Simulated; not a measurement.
# free-standing square Cr monolayer, spacing 2.867 A: exchange against strain, a fit and a prediction

How does one exchange coupling of free-standing square Cr monolayer, spacing 2.867 A follow strain? One row of the series is withheld as a test of the fit.

Main program and level: unnamed code; PBE; plane-wave spin-polarised DFT, collinear, PAW, exchange couplings from one run's states; PAW set soft_1.

**1. The structure**

The cell holds 2 atoms: 2 Cr. Its edges and angles: a = 5.734 Å, b = 4.055 Å, c = 14.000 Å, α = 90.0°, β = 90.0°, γ = 45.0°. model lattice. Vacuum lies along c.

Structure file:

```cif
data_structure
_symmetry_space_group_name_H-M 'P 1'
_symmetry_Int_Tables_number 1
_cell_length_a 5.7340
_cell_length_b 4.0546
_cell_length_c 14.0000
_cell_angle_alpha 90.000
_cell_angle_beta 90.000
_cell_angle_gamma 45.000
_cell_volume 230.15
loop_
_atom_site_label
_atom_site_type_symbol
_atom_site_fract_x
_atom_site_fract_y
_atom_site_fract_z
_atom_site_occupancy
Cr1 Cr 0.00000 0.00000 0.50000 1
Cr2 Cr 0.50000 0.00000 0.50000 1
```

**2. The reference run**

Contents of input.yaml:

```yaml
crystal:
  lattice:
    - [5.734, 0.0, 0.0]
    - [2.867, 2.867, 0.0]
    - [0.0, 0.0, 14.0]
  atoms:
    - { symbol: Cr, position: [0.0, 0.0, 0.5], spin: 3.9 }
    - { symbol: Cr, position: [0.5, 0.0, 0.5], spin: -3.9 }
magnetization:
  spin_polarized: true
kpoints:
  mp_grid: { grid: [6, 12, 1] }
  band_path:
    path: [[0.0, 0.0, 0.0], [0.5, 0.5, 0.0], [1.0, 0.5, 0.0], [0.0, 0.0, 0.0]]
    npoints: 11
hamiltonian:
  xc: pbe
  pseudopotentials: { kind: paw, paw: { folder: soft_1 } }
scf:
  occupations: { method: fermi_dirac, width: 0.05 }
  lower_state_search: "off"
output:
  write_bands: true
  eigenstates:
    nscf_kmesh: { grid: [8, 16, 1] }
    top_band: c28
    exchange_couplings: { magnetic: [{ species: Cr }] }
checkpoint:
  read: ground.run
```

Launch:

```
$ dft run input.yaml --threads 4 --pin off --max-ram 8192MiB --backend cpu --events-out ev --progress --plain --runs-dir out
```

Numbers of over 12 decimals in the logs are rounded to 6 here.

What it wrote:

```text
[...]
k-point 0 ↑: bands = [... 10 lower, -2.7224, -2.3044, -2.1961, -2.1961, -0.7267, 1.1033, 1.1068, 1.5653, ... 4 higher]
  k-point 1 ↑: bands = [... 10 lower, -2.6964, -2.2868, -2.2165, -2.2148, -0.6214, 1.0123, 1.1265, 1.5438, ... 4 higher]
  k-point 2 ↑: bands = [... 10 lower, -2.6378, -2.2729, -2.2666, -2.2424, -0.3249, 0.7073, 0.7503, 1.1881, ... 4 higher]
  k-point 15 ↓: bands = [... 10 lower, -2.4826, -2.4788, -2.1669, -2.1081, -1.6661, -0.0554, 0.3964, 1.1466, ... 4 higher]
[key lines of the parts left out:]
SCF converged after 2 iterations
Magnetization: 0.0000 μB (14.0000 up, 14.0000 down)
Free energy (F): -6750.697156 eV
Fermi energy:    -1.755350 eV
```

The job ended after 47 s (4 threads of Arm Neoverse V1, shared host; peak memory 1.4 GiB).

The state is antiferromagnetic, the couplings are taken by the formula for constrained moments, and E = −Σ J_ij e_i·e_j over ordered pairs of unit vectors. The series follows the Cr–Cr pairs at 2.87 Å that are the strongest in this run. The other runs scale the plane of the sheet and the atoms with it by 1 + ε, without relaxing, and converge the same order anew.

**3. The series**

| strain ε (%) | J (meV) | mean-field temperature (K) | largest moment (μB) | cheapest rotation on the mesh | gap |
| --- | --- | --- | --- | --- | --- |
| -4 | -55.32 | 1418 | 3.73 | not negative | open |
| -2 | -50.22 | 1256 | 3.82 | not negative | open |
| -1 | ? | ? | ? | ? | ? |
| 0 | -45.51 | 1112 | 3.92 | not negative | open |
| +1 | -43.29 | 1043 | 3.96 | not negative | open |
| +2 | -41.24 | 981 | 4.00 | not negative | open |
| +4 | -37.47 | 867 | 4.08 | not negative | open |

The cheapest rotation is the lowest energy of a small turn of the moments; a negative one marks a state that is not the lowest by its couplings. Wanted: J at strain ε = -1 %.

**4. The fit**

J is a net of several terms, and no law is assured; as a first guess try a power of the distance, |J| ∝ d^(−n), a straight line of ln|J| against ln(1 + ε): ln|J| = a + b ln(1 + ε), with n = −b.

| x = ln(1 + ε) | y = ln\|J\| | x − x̄ | y − ȳ | fit |
| --- | --- | --- | --- | --- |
| -0.04082 | 4.013 | -0.0421 | 0.203 | 4.015 |
| -0.02020 | 3.916 | -0.0215 | 0.107 | 3.915 |
| 0 | 3.818 | -0.00132 | 0.00821 | 3.816 |
| 0.009950 | 3.768 | 0.00863 | -0.0418 | 3.768 |
| 0.01980 | 3.719 | 0.0185 | -0.0903 | 3.720 |
| 0.03922 | 3.624 | 0.0379 | -0.186 | 3.625 |

With x̄ = 0.001325 and ȳ = 3.810, least squares gives b = Σ(x − x̄)(y − ȳ)/Σ(x − x̄)² = -4.877 and a = ȳ − b x̄ = 3.816. At x = -0.01005 the line gives y = 3.865, so J = -47.7 meV.

**5. Results**

- J predicted by the fit: -47.7 meV
- J of the withheld run: -47.8 meV
- mean-field temperature of the withheld run: 1179 K
- largest moment of the withheld run: 3.87 μB
- its cheapest rotation and gap: not negative, open

The fit predicts -47.7 meV, and the withheld run gave -47.8 meV: a miss of under 1 %. The line holds the rows used within 1 % of J. The mean exponent is n = 4.9; between neighbouring rows it runs from 4.7 to 5.0. In 7 of the 7 runs the program gave no Tyablikov temperature (low dimensional).

**Limits.** Computed site moments are counted inside spheres whose size follows the cell. Atoms were strained with the cell and not relaxed. Temperatures are mean-field values for classical spins, which lie above the model's own transition. Against total energies, these couplings put the other orders at 100 meV («antiferro q=(0,1/2,0) +−», self-consistent 111) and 364 meV («ferro +», self-consistent 443) a magnetic atom above «antiferro q=(1/2,1/2,0) +−» (free energies at a smearing of 0.05 eV; pairs out to 5.7 Å, the last 1 Å of which moves the sums by up to 1.0e-4 meV; q in fractions of the reciprocal vectors of the smallest cell). The program's own search for lower states was off in the run that this rests on.

[Logs and program files are shortened in this print: banners, set-up blocks, solver, clock and traceback lines can be left out without a mark of their own.]

[Logs are printed without paths, hosts, clocks, repeated set-up lines and the standing remarks that a program may print on its own settings, such as how far it seeks lower states.]

[Hosts, paths, dates, database ids (printed as entryN), source tags and the programs' standing remarks are cut or masked in the printed files.]

[Where a cell is said to come from a database of computed structures, the database is the Materials Project.]
